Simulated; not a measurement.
**NbAlGa in the AlB2 type: electron–phonon coupling and resistivity**

Wanted: the electron–phonon coupling λ, α²F(ω) and the phonon-limited resistivity of NbAlGa in the AlB2 type, on meshes from cheap to dear.

Method: DFT PBE, scalar-relativistic, plane waves, PAW; PAW set soft_1.

The structure was built from a prototype and need not be the compound's stable phase.

## 1. The starting structure

The structure is hexagonal, space group P-6m2 (No. 187). Conventional cell: a = 3.906 Å, b = 3.906 Å, c = 4.101 Å, α = 90.00°, β = 90.00°, γ = 120.00°. Nearest to Nb lie 6 Al at 3.05 Å and 6 Ga at 3.05 Å. Al has 3 Ga at 2.25 Å and 6 Nb at 3.05 Å nearest. Nearest to Ga lie 3 Al at 2.25 Å and 6 Nb at 3.05 Å. Farther neighbours are not listed.

## 2. Relaxation

Lattice constant and positions set the bands and the force constants, so the cell is relaxed first.

The input, input.yaml:

```yaml
crystal:
  lattice:
    - [3.90567, 0.0, 0.0]
    - [-1.95284, 3.38241, 0.0]
    - [0.0, 0.0, 4.10096]
  atoms:
    - { symbol: Nb, position: [0.0, 0.0, 0.0] }
    - { symbol: Al, position: [0.33333333, 0.66666667, 0.5] }
    - { symbol: Ga, position: [0.66666667, 0.33333333, 0.5] }
kpoints:
  mp_grid: { grid: [9, 9, 8] }
hamiltonian:
  xc: pbe
  pseudopotentials: { kind: paw, paw: { folder: soft_1 } }
scf:
  occupations: { method: gaussian, width: 0.1 }
output:
  forces: true
  stress: true
  eigenvalues: true
relax:
  adjacent_minimum: "off"
  f_tol: 0.005
  max_steps: 80
  cell: { stress_tol: 0.05 }
```

On the command line:

```bash
dft run input.yaml --threads 4 --pin off --max-ram 12288MiB --backend cpu --events-out ev --progress --plain --runs-dir out
```

Numbers of over 12 decimals in the logs are rounded to 6 here.

The log of the run:

```text
Engine: dft, x86_64-unknown-linux-gnu
Pseudopotentials: kind: paw
Pseudopotential: Nb, paw, valence charge 13, recommended cutoff 420 eV (normal), soft_1/Nb.paw
Pseudopotential: Al, paw, valence charge 3, recommended cutoff 420 eV (normal), soft_1/Al.paw
Pseudopotential: Ga, paw, valence charge 13, recommended cutoff 420 eV (normal), soft_1/Ga.paw
Functional definition: PBE
  parameter kappa = 0.804
  parameter beta = 0.066725
  exchange = pbe_x(kappa = kappa, mu = beta*pi^2/3)
  correlation = pbe_c(beta = beta)
Crystal: 3 atoms, lattice volume = 54.176 Å³
Basis set: ecut = 420 eV, 1105 PW (Γ), exchange–correlation on 54×54×60 points (8 copies of the dense FFT grid, shifted against one another)
Bands: 19, of which v1, the nominal top of the filled ones, is band 15 counted from 1 (14 counted from 0)
Symmetry: 12 space group operations
Space group: P-6m2 (ITA 187), of the structure as read, at distance tolerance 3.8e-5 Å
k-points: 60 of 648 (time reversal used)
Non-local potential: Nb, projectors of the file, l = 0: 3, l = 1: 2, l = 2: 2, l = 3: 1
Non-local potential: Al, projectors of the file, l = 0: 2, l = 1: 2, l = 2: 1
Non-local potential: Ga, projectors of the file, l = 0: 2, l = 1: 2, l = 2: 3, l = 3: 1
PAW form: soft (Blöchl's): semilocal exchange-correlation on the pseudo side does not see the compensation charge
PAW one-centre angular grid: Nb, 590 points (default); XC on 64 Gauss nodes
PAW one-centre angular grid: Al, 110 points (default); XC on 64 Gauss nodes
PAW one-centre angular grid: Ga, 590 points (default); XC on 64 Gauss nodes
Initial density: superposition of atomic densities (chi_scale 0.1, normalization cell, long waves kept (reshape's long-wave potential 0.00 eV rms))
Initial wavefunctions: pseudopotential atomic-orbital guess
Functional: x = pbe(κ = 0.804, μ = 0.219515), c = pbe(β = 0.066725)
SCF iter   1: F=—  HF=-8873.212175 eV  |F-HF|=—  |Δ(HF+E_count)|=         —  Δρ=7.42e-2  dr2=6.05e0  ethr=3.10e-3  ⟨swp⟩=5.3  Hψ=5821  notcnv=0
preconditioner: auto → Kerker (q_TF=auto, 2.458 Å⁻¹)  [metal: Δε(μ)=0.035 eV  Ē_g=11.274 eV  σ=0.100 eV  W_gap=0.20  n_scr=20 (ndim 8)  ℏωp=23.1 eV  f_vac=0.000  D(μ)=2.46/eV (n_scr^D=20)]
SCF iter   2: F=—  HF=-8871.931480 eV  |F-HF|=—  |Δ(HF+E_count)|=    1.28e0  Δρ=2.90e-2  dr2=6.08e-1  ethr=3.10e-3  ⟨swp⟩=2.5  Hψ=2727  notcnv=0  defer=14
SCF iter   3: F=—  HF=-8871.843973 eV  |F-HF|=—  |Δ(HF+E_count)|=   8.75e-2  Δρ=1.08e-2  dr2=4.03e-2  ethr=2.10e-3  ⟨swp⟩=2.1  Hψ=1592  notcnv=0  defer=14
SCF iter   4: F=—  HF=-8871.847085 eV  |F-HF|=—  |Δ(HF+E_count)|=   3.11e-3  Δρ=6.44e-3  dr2=1.11e-2  ethr=1.39e-4  ⟨swp⟩=2.0  Hψ=2408  notcnv=0  defer=12
SCF iter   5: F=—  HF=-8871.844698 eV  |F-HF|=—  |Δ(HF+E_count)|=   2.39e-3  Δρ=1.14e-3  dr2=6.89e-4  ethr=3.82e-5  ⟨swp⟩=2.0  Hψ=1439  notcnv=0  defer=12
SCF iter   6: F=—  HF=-8871.844691 eV  |F-HF|=—  |Δ(HF+E_count)|=   7.28e-6  Δρ=4.06e-4  dr2=1.79e-4  ethr=2.38e-6  ⟨swp⟩=2.0  Hψ=1981  notcnv=0  defer=12
SCF iter   7: F=—  HF=-8871.844665 eV  |F-HF|=—  |Δ(HF+E_count)|=   2.55e-5  Δρ=1.02e-4  dr2=8.52e-6  ethr=6.17e-7  ⟨swp⟩=2.1  Hψ=1377  notcnv=0  defer=12
SCF iter   8: F=—  HF=-8871.844641 eV  |F-HF|=—  |Δ(HF+E_count)|=   2.44e-5  Δρ=1.28e-5  dr2=1.33e-7  ethr=2.94e-8  ⟨swp⟩=2.1  Hψ=1418  notcnv=0  defer=12
SCF iter   9: F=-8871.844641 eV  HF=-8871.844641 eV  |F-HF|=4.40e-9  |Δ(HF+E_count)|=   1.85e-8  Δρ=4.30e-6  dr2=1.33e-8  ethr=3.45e-10  ⟨swp⟩=5.2  Hψ=3894  notcnv=0
SCF 1 converged in 9 iterations: F = -8871.844641 eV  dr2 = 1.33e-8
  greatest PAW one-centre occupation: 0.998 electrons in one spin orbital (limit 2), on the Nb atom at site 0 (counted from 0), in its partial waves of l = 0
relax step   1: F+E_penalty+E_count = -8871.84464072 eV  Δ(F+E_penalty+E_count) = +0.000e0 eV  max|allowed force component| = 1.369e-17 eV/Å  Δτ_max = 0.0000 Å  P = -1.471 GPa  Ω = 54.176 Å³  (9 SCF iters, dr2 threshold 1.00e-7 eV, accepted)
Crystal: 3 atoms, lattice volume = 52.926 Å³
Basis set: ecut = 420 eV, 1057 PW (Γ), exchange–correlation on 54×54×60 points (8 copies of the dense FFT grid, shifted against one another)
Initial density: handed on by an earlier stage of this run
Initial wavefunctions: those handed on with the density
iter 1 solved again at ethr=4.53e-5 eV; its pass at ethr=3.10e-3 eV (dr2=1.31e-2 eV) is discarded
SCF iter   1: F=—  HF=-8872.304863 eV  |F-HF|=—  |Δ(HF+E_count)|=         —  Δρ=4.26e-3  dr2=1.34e-2  ethr=4.53e-5  ⟨swp⟩=1.4  Hψ=7762  notcnv=0
preconditioner: auto → Kerker (q_TF=auto, 2.468 Å⁻¹)  [metal: Δε(μ)=0.046 eV  Ē_g=11.228 eV  σ=0.100 eV  W_gap=0.25  n_scr=20 (ndim 8)  ℏωp=23.4 eV  f_vac=0.000  D(μ)=1.49/eV (n_scr^D=8)]
SCF iter   2: F=—  HF=-8872.302569 eV  |F-HF|=—  |Δ(HF+E_count)|=   2.29e-3  Δρ=2.21e-3  dr2=3.06e-3  ethr=4.53e-5  ⟨swp⟩=1.8  Hψ=1212  notcnv=0
SCF iter   3: F=—  HF=-8872.301919 eV  |F-HF|=—  |Δ(HF+E_count)|=   6.49e-4  Δρ=6.52e-4  dr2=3.70e-4  ethr=1.05e-5  ⟨swp⟩=2.6  Hψ=1844  notcnv=0
SCF iter   4: F=—  HF=-8872.301842 eV  |F-HF|=—  |Δ(HF+E_count)|=   7.72e-5  Δρ=3.53e-4  dr2=5.04e-5  ethr=1.27e-6  ⟨swp⟩=2.0  Hψ=1740  notcnv=0
SCF iter   5: F=—  HF=-8872.301781 eV  |F-HF|=—  |Δ(HF+E_count)|=   6.10e-5  Δρ=1.15e-4  dr2=6.31e-6  ethr=1.74e-7  ⟨swp⟩=2.8  Hψ=2237  notcnv=0
SCF iter   6: F=—  HF=-8872.301780 eV  |F-HF|=—  |Δ(HF+E_count)|=   1.58e-6  Δρ=2.22e-5  dr2=3.89e-7  ethr=2.18e-8  ⟨swp⟩=2.7  Hψ=1915  notcnv=0
SCF iter   7: F=-8872.301780 eV  HF=-8872.301780 eV  |F-HF|=1.12e-8  |Δ(HF+E_count)|=   4.93e-8  Δρ=4.91e-6  dr2=1.72e-8  ethr=1.03e-9  ⟨swp⟩=6.7  Hψ=5499  notcnv=0
SCF 2 converged in 7 iterations: F = -8872.301780 eV  dr2 = 1.72e-8
relax step   2: F+E_penalty+E_count = -8872.30177965 eV  Δ(F+E_penalty+E_count) = -4.571e-1 eV  max|allowed force component| = 3.739e-17 eV/Å  Δτ_max = 0.0000 Å  P = -1.791 GPa  Ω = 52.926 Å³  energy of the carried Pulay correction = +2.475e-4 eV  (7 SCF iters, dr2 threshold 3.00e-7 eV, accepted)
Crystal: 3 atoms, lattice volume = 51.476 Å³
Basis set: ecut = 420 eV, 997 PW (Γ), exchange–correlation on 54×54×60 points (8 copies of the dense FFT grid, shifted against one another)
iter 1 solved again at ethr=5.41e-5 eV; its pass at ethr=3.10e-3 eV (dr2=1.57e-2 eV) is discarded
SCF iter   1: F=—  HF=-8872.653619 eV  |F-HF|=—  |Δ(HF+E_count)|=         —  Δρ=4.40e-3  dr2=1.60e-2  ethr=5.41e-5  ⟨swp⟩=1.9  Hψ=8510  notcnv=0
preconditioner: auto → none  [metal: Δε(μ)=0.016 eV  Ē_g=11.340 eV  σ=0.100 eV  W_gap=0.09  n_scr=8 (ndim 8)  ℏωp=23.7 eV  f_vac=0.000  D(μ)=1.74/eV (n_scr^D=8)]
[...]
relax step   6: F+E_penalty+E_count = -8873.03884314 eV  Δ(F+E_penalty+E_count) = -2.327e-2 eV  max|allowed force component| = 1.153e-17 eV/Å  Δτ_max = 0.0000 Å  P = -2.286 GPa  Ω = 50.024 Å³  energy of the carried Pulay correction = +8.701e-4 eV  (6 SCF iters, dr2 threshold 3.00e-7 eV, accepted)
relax step   7: F+E_penalty+E_count = -8873.22626355 eV  Δ(F+E_penalty+E_count) = -1.874e-1 eV  max|allowed force component| = 3.142e-17 eV/Å  Δτ_max = 0.0000 Å  P = -1.771 GPa  Ω = 49.411 Å³  energy of the carried Pulay correction = +1.014e-3 eV  (6 SCF iters, dr2 threshold 3.00e-7 eV, accepted)
relax step   8: F+E_penalty+E_count = -8873.36580569 eV  Δ(F+E_penalty+E_count) = -1.395e-1 eV  max|allowed force component| = 1.132e-17 eV/Å  Δτ_max = 0.0000 Å  P = +2.650 GPa  Ω = 47.805 Å³  energy of the carried Pulay correction = +1.353e-3 eV  (6 SCF iters, dr2 threshold 3.00e-7 eV, accepted)
relax step   9: F+E_penalty+E_count = -8873.37391842 eV  Δ(F+E_penalty+E_count) = -8.113e-3 eV  max|allowed force component| = 1.219e-17 eV/Å  Δτ_max = 0.0000 Å  P = -0.353 GPa  Ω = 48.909 Å³  energy of the carried Pulay correction = +1.145e-3 eV  (6 SCF iters, dr2 threshold 3.00e-7 eV, accepted)
relax step  10: F+E_penalty+E_count = -8873.37729131 eV  Δ(F+E_penalty+E_count) = -3.373e-3 eV  max|allowed force component| = 3.267e-17 eV/Å  Δτ_max = 0.0000 Å  P = -0.452 GPa  Ω = 48.896 Å³  energy of the carried Pulay correction = +1.142e-3 eV  (6 SCF iters, dr2 threshold 3.00e-7 eV, accepted)
relax step  11: F+E_penalty+E_count = -8873.37767886 eV  Δ(F+E_penalty+E_count) = -3.876e-4 eV  max|allowed force component| = 7.999e-18 eV/Å  Δτ_max = 0.0000 Å  P = +0.010 GPa  Ω = 48.737 Å³  energy of the carried Pulay correction = +1.174e-3 eV  (6 SCF iters, dr2 threshold 3.00e-7 eV, accepted)
relax step  12: F+E_penalty+E_count = -8873.38630432 eV  Δ(F+E_penalty+E_count) = -8.625e-3 eV  max|allowed force component| = 1.135e-17 eV/Å  Δτ_max = 0.0000 Å  P = +0.323 GPa  Ω = 48.737 Å³  stress off target by 4.84e-1 GPa  SCF on the basis re-selected at this cell (its energy is not comparable with the rows above)  (6 SCF iters)
relax step  13: F+E_penalty+E_count = -8873.38655223 eV  Δ(F+E_penalty+E_count) = -2.479e-4 eV  max|allowed force component| = 1.161e-17 eV/Å  Δτ_max = 0.0000 Å  P = +0.016 GPa  Ω = 48.861 Å³  energy of the carried Pulay correction = -2.971e-5 eV  (6 SCF iters, dr2 threshold 3.00e-7 eV, accepted)
iter 1 solved again at ethr=1.36e-8 eV; its pass at ethr=3.10e-3 eV (dr2=3.95e-6 eV) is discarded
SCF iter   1: F=—  HF=-8873.386601 eV  |F-HF|=—  |Δ(HF+E_count)|=         —  Δρ=7.87e-5  dr2=6.60e-8  ethr=1.36e-8  ⟨swp⟩=3.1  Hψ=8584  notcnv=0
preconditioner: auto → none  [metal: Δε(μ)=0.005 eV  Ē_g=11.571 eV  σ=0.100 eV  W_gap=0.03  n_scr=8 (ndim 8)  ℏωp=24.3 eV  f_vac=0.000  D(μ)=1.99/eV (n_scr^D=8)]
SCF iter   2: F=—  HF=-8873.386591 eV  |F-HF|=—  |Δ(HF+E_count)|=   1.03e-5  Δρ=3.95e-5  dr2=1.83e-8  ethr=2.28e-10  ⟨swp⟩=2.3  Hψ=1761  notcnv=0
SCF iter   3: F=—  HF=-8873.386593 eV  |F-HF|=—  |Δ(HF+E_count)|=   1.78e-6  Δρ=4.52e-6  dr2=2.22e-9  ethr=6.31e-11  ⟨swp⟩=2.0  Hψ=1482  notcnv=0
SCF iter   4: F=—  HF=-8873.386593 eV  |F-HF|=—  |Δ(HF+E_count)|=   1.60e-8  Δρ=5.71e-7  dr2=5.00e-11  ethr=7.67e-12  ⟨swp⟩=2.0  Hψ=1756  notcnv=0
iter 5 did not close the SCF: its close was put off for the readings that it lacked (scf_convergence_deferred on its scf_iter line)
SCF iter   5: F=-8873.386593 eV  HF=-8873.386593 eV  |F-HF|=1.46e-11  |Δ(HF+E_count)|=  1.95e-10  Δρ=1.95e-7  dr2=1.08e-11  ethr=1.00e-12  ⟨swp⟩=1.0  Hψ=1140  notcnv=0
iter 6 did not close the SCF: its close was put off for the readings that it lacked (scf_convergence_deferred on its scf_iter line)
SCF iter   6: F=-8873.386593 eV  HF=-8873.386593 eV  |F-HF|=0.00e0  |Δ(HF+E_count)|=  1.46e-11  Δρ=1.06e-8  dr2=4.30e-14  ethr=1.00e-12  ⟨swp⟩=1.0  Hψ=1140  notcnv=0
iter 7 did not close the SCF: its close was put off for the readings that it lacked (scf_convergence_deferred on its scf_iter line)
SCF iter   7: F=-8873.386593 eV  HF=-8873.386593 eV  |F-HF|=1.82e-12  |Δ(HF+E_count)|=    0.00e0  Δρ=3.40e-9  dr2=2.30e-15  ethr=1.00e-12  ⟨swp⟩=1.0  Hψ=1140  notcnv=0
iter 8 did not close the SCF: its close was put off for the readings that it lacked (scf_convergence_deferred on its scf_iter line)
SCF iter   8: F=-8873.386593 eV  HF=-8873.386593 eV  |F-HF|=1.82e-12  |Δ(HF+E_count)|=    0.00e0  Δρ=8.60e-10  dr2=1.58e-16  ethr=1.00e-12  ⟨swp⟩=1.0  Hψ=1140  notcnv=0
SCF iter   9: F=-8873.386593 eV  HF=-8873.386593 eV  |F-HF|=0.00e0  |Δ(HF+E_count)|=    0.00e0  Δρ=1.68e-10  dr2=8.24e-18  ethr=1.00e-12  ⟨swp⟩=1.1  Hψ=2525  notcnv=0
SCF 14 converged in 9 iterations: F = -8873.386593 eV  dr2 = 8.24e-18
relax step  14: F+E_penalty+E_count = -8873.38659287 eV  Δ(F+E_penalty+E_count) = -4.064e-5 eV  max|allowed force component| = 1.089e-17 eV/Å  Δτ_max = 0.0000 Å  P = +0.016 GPa  Ω = 48.861 Å³  stress off target by 2.47e-2 GPa  SCF on the basis re-selected at this cell (its energy is not comparable with the rows above)  (9 SCF iters)
basis re-selected at this cell: Δ(F+E_penalty+E_count) = -4.064e-5 eV, ΔP = +0.000 GPa vs the last step (what re-selecting the basis moved, of the pressure what is left beyond the Pulay correction that the steps carried, after the strain that the cell walked since its last selection, with what the two solves' SCF thresholds leave and, on support functions, any second-order correction that the steps lacked; it is no m [...]
SCF converged after 9 iterations
Free energy (F): -8873.386593 eV
Harris-Foulkes:  -8873.386593 eV  (|F-HF|=0.00e0)
Internal energy: -8873.376647 eV  (E = F + TS)
E sigma→0 (E₀):  -8873.381620 eV
Entropy (-TS):   -0.009945 eV (-3.315 meV/atom)
Fermi energy:    13.343292 eV
--- Per-component energies (eV) ---
  E_band       = -95.957866
  E_kinetic    = 508.443548
  E_local      = -2234.732872  (includes V_loc(G=0)·N_el)
  E_nonlocal   = 12.499271
  E_hartree    = 1216.307465
  E_xc         = -267.513444
  E_vxc        = -286.937128  (∫ρ·V_xc dr)
  E_paw        = -5543.060658  (= ΣΔE_a)
  E_vpaw       = -527.845420  (= ΣTr[D̂ρ^β])
  E_aug_tail   = -0.000197  (compensation charges beyond the density's cutoff)
  E_ewald      = -2565.319762
  E_smearing   = -0.009945  (= −TS)
  E_closure    = 0.000000  (closes the sum)
  Σ components = -8873.386593   (vs F -8873.386593, Δ=0.00e0)
--- Forces (eV/Å), atoms counted from 1 ---
  atom   1  Nb    -0.00000000     0.00000000     0.00000000
  atom   2  Al     0.00000000    -0.00000000    -0.00000000
  atom   3  Ga     0.00000000    -0.00000000     0.00000000
  max |Σ_I F_I| component: 2.28e-17 eV/Å
--- Stress (GPa, compression-positive) ---
        0.024718       0.000000       0.000000
        0.000000       0.024718      -0.000000
        0.000000      -0.000000      -0.001453
  P = ⅓ Tr σ = 0.0160 GPa (0.160 kbar)
--- Band table (eV; the first three rows and the last of 60) ---
  k-point 0: bands = [... 11 lower, 9.6464, 11.0042, 11.8013, 14.6830, 14.6830, 16.0229, 16.0229, 18.4253]
  k-point 1: bands = [... 11 lower, 9.9169, 11.4889, 12.0806, 13.6145, 13.6145, 17.0651, 17.0651, 18.0335]
  k-point 2: bands = [... 11 lower, 10.7020, 11.8122, 12.2805, 12.2805, 12.9846, 16.0882, 17.2966, 17.2966]
  k-point 59: bands = [... 11 lower, 10.3905, 10.6661, 12.0031, 13.6253, 14.5544, 15.1013, 15.4865, 15.8694]
--- Relaxed structure (12 steps of the walk, 12 accepted, 2 SCFs on fresh bases) ---
  F+E_penalty+E_count = -8873.38659287 eV   max|allowed force component| = 1.089e-17 eV/Å   (the final SCF, on the basis selected at the relaxed cell)
  cell:  # Å, volume = 48.8607 Å³
    - [4.474998, 3.3075517420443214e-6, 0]
    - [-2.237502, 3.875460, 0]
    - [0, 0, 2.817364]
  atoms:
    - { symbol: Nb, position: [0, 0, 0.0] }
    - { symbol: Al, position: [0.333333, 0.666667, 0.500000] }
    - { symbol: Ga, position: [0.666667, 0.333333, 0.500000] }
```

Wall time 18 s (4 threads of AMD EPYC 9B14 (Zen 4), shared host); peak memory 0.51 GiB; 64 s of CPU time.

The steps of the relaxation:

| step | energy less that of the first step (eV) | largest force component (eV/Å) | pressure (GPa) | volume (Å³) |
| --- | --- | --- | --- | --- |
| 1 | 0.0000 | 0.0000 | -1.47 | 54.18 |
| 2 | -0.4571 | 0.0000 | -1.79 | 52.93 |
| 3 | -0.8051 | 0.0000 | -1.12 | 51.48 |
| 4 | -1.0481 | 0.0000 | 0.20 | 50.00 |
| 5 | -1.1709 | 0.0000 | 1.67 | 48.77 |
| 6 | -1.1942 | 0.0000 | -2.29 | 50.02 |
| 7 | -1.3816 | 0.0000 | -1.77 | 49.41 |
| 8 | -1.5212 | 0.0000 | 2.65 | 47.80 |
| 9 | -1.5293 | 0.0000 | -0.35 | 48.91 |
| 10 | -1.5327 | 0.0000 | -0.45 | 48.90 |
| 11 | -1.5330 | 0.0000 | 0.01 | 48.74 |
| 12* | -1.5417 | 0.0000 | 0.32 | 48.74 |
| 13 | -1.5419 | 0.0000 | 0.02 | 48.86 |
| 14* | -1.5420 | 0.0000 | 0.02 | 48.86 |

Relaxation steps marked * repeat the geometry before them on a plane-wave basis chosen anew for their cell, so energy and pressure can jump there.

The run keeps the 12 symmetry operations that it works with, so distortions that break them were not tested.

| cell as run | before | after | change |
| --- | --- | --- | --- |
| a (Å) | 3.906 | 4.475 | +14.6 % |
| b (Å) | 3.906 | 4.475 | +14.6 % |
| c (Å) | 4.101 | 2.817 | -31.3 % |
| volume (Å³/atom) | 18.06 | 16.29 | -9.8 % |

Final coordinates:

```xyz
3
Lattice="4.4750 0.0000 0.0000 -2.2375 3.8755 0.0000 0.0000 0.0000 2.8174" Properties=species:S:1:pos:R:3 pbc="T T T"
Nb    0.0000    0.0000    0.0000
Al    0.0000    2.5836    1.4087
Ga    2.2375    1.2918    1.4087
```

Numbers from this step:

```
pressure          : 0.01599 GPa
volume per atom   : 16.29 Å³/atom
metallic on mesh  : yes
gap on the k-mesh : 0 eV
```

The largest force is now zero by symmetry and the largest stress component 0.025 GPa.

## 3. Relaxing cell and atoms

The relaxation is repeated from the new cell as a check.

input.yaml, the sections that differ from step 2:

```yaml
crystal:
  lattice:
    - [4.4749980641, 3.3076e-06, 0.0]
    - [-2.2375018965, 3.8754603516, 0.0]
    - [0.0, 0.0, 2.81736393]
  atoms:
    - { symbol: Nb, position: [0.0, 0.0, 0.0] }
    - { symbol: Al, position: [0.3333333333, 0.6666666667, 0.5] }
    - { symbol: Ga, position: [0.6666666667, 0.3333333333, 0.5] }
kpoints:
  mp_grid: { grid: [9, 9, 10] }
# hamiltonian, scf, output, relax: as in step 2
```

The log of the run:

```text
[the first part of the log is left out]
  E_vxc        = -286.952321  (∫ρ·V_xc dr)
  E_paw        = -5543.038313  (= ΣΔE_a)
  E_vpaw       = -527.796408  (= ΣTr[D̂ρ^β])
  E_aug_tail   = -0.000197  (compensation charges beyond the density's cutoff)
  E_ewald      = -2565.071052
  E_smearing   = -0.010683  (= −TS)
  E_closure    = -0.000000  (closes the sum)
  Σ components = -8873.391163   (vs F -8873.391163, Δ=0.00e0)
[...]
--- Stress (GPa, compression-positive) ---
        0.015810       0.000000       0.000000
        0.000000       0.015810       0.000000
        0.000000       0.000000       0.006756
  P = ⅓ Tr σ = 0.0128 GPa (0.128 kbar)
--- Band table (eV; the first three rows and the last of 72) ---
[...]
--- Relaxed structure (2 steps of the walk, 2 accepted, 1 SCFs on fresh bases) ---
[...]
cell:  # Å, volume = 48.8685 Å³
    - [4.476260, 3.3085239236498147e-6, 0.0]
    - [-2.238133, 3.876553, 0.0]
    - [0.0, 0.0, 2.816225]
  atoms:
    - { symbol: Nb, position: [0, 0, 0.0] }
    - { symbol: Al, position: [0.333333, 0.666667, 0.5] }
    - { symbol: Ga, position: [0.666667, 0.333333, 0.5] }
```

It took 3.9 s on 4 threads; peak memory 0.5 GiB; 14 s of CPU time.

Little changed from the start: no atom moved by 0.005 Å and no cell edge by 0.1 %.

Numbers from this step:

```yaml
pressure: 0.01279 GPa
```

The largest force is now zero by symmetry and the largest stress component 0.016 GPa.

## 4. Relaxing tightly for phonons

No force is left; the cell is relaxed once more with another smearing and tight thresholds.

input.yaml, the sections that differ from step 3:

```yaml
crystal:
  lattice:
    - [4.4762602901, 3.3085e-06, 0.0]
    - [-2.2381330103, 3.876553471, 0.0]
    - [0.0, 0.0, 2.8162246513]
  atoms:
    - { symbol: Nb, position: [0.0, 0.0, 0.0] }
    - { symbol: Al, position: [0.3333333333, 0.6666666667, 0.5] }
    - { symbol: Ga, position: [0.6666666667, 0.3333333333, 0.5] }
scf:
  occupations: { method: methfessel_paxton, width: 0.2 }
relax:
  adjacent_minimum: "off"
  f_tol: 0.001
  max_steps: 60
  cell: { stress_tol: 0.01 }
# kpoints, hamiltonian, output: as in step 3
```

The log of the run:

```text
[the first part of the log is left out]
  E_vxc        = -286.955139  (∫ρ·V_xc dr)
  E_paw        = -5543.042595  (= ΣΔE_a)
  E_vpaw       = -527.804313  (= ΣTr[D̂ρ^β])
  E_aug_tail   = -0.000197  (compensation charges beyond the density's cutoff)
  E_ewald      = -2565.234357
  E_smearing   = -0.000809  (= −TS)
  E_closure    = 0.000000  (closes the sum)
  Σ components = -8873.387109   (vs F -8873.387109, Δ=0.00e0)
[...]
--- Stress (GPa, compression-positive) ---
        0.000003      -0.000000       0.000000
       -0.000000       0.000003       0.000000
        0.000000       0.000000       0.000018
  P = ⅓ Tr σ = 0.0000 GPa (0.000 kbar)
--- Band table (eV; the first three rows and the last of 72) ---
[...]
--- Relaxed structure (4 steps of the walk, 4 accepted, 1 SCFs on fresh bases) ---
[...]
cell:  # Å, volume = 48.8611 Å³
    - [4.475714, 3.308098890482135e-6, 0.0]
    - [-2.237860, 3.876080, 0.0]
    - [0.0, 0.0, 2.816491]
  atoms:
    - { symbol: Nb, position: [0, 0, 0.0] }
    - { symbol: Al, position: [0.333333, 0.666667, 0.5] }
    - { symbol: Ga, position: [0.666667, 0.333333, 0.5] }
```

Elapsed: 5.6 s, on 4 threads; peak memory 0.51 GiB; 20 s of CPU time.

Little changed from the start: no atom moved by 0.005 Å and no cell edge by 0.1 %.

This step gave:

```
pressure : 7.94e-6 GPa
```

The largest force is now zero by symmetry and the largest stress component 1.8e-5 GPa, small enough for phonons.

(Part 1 of 5 ends here.)

[Logs are printed without paths, hosts, clocks, repeated set-up lines and the standing remarks that a program may print on its own settings, such as how far it seeks lower states.]

[Hosts, paths, dates, database ids (printed as entryN), source tags and the programs' standing remarks are cut or masked in the printed files.]
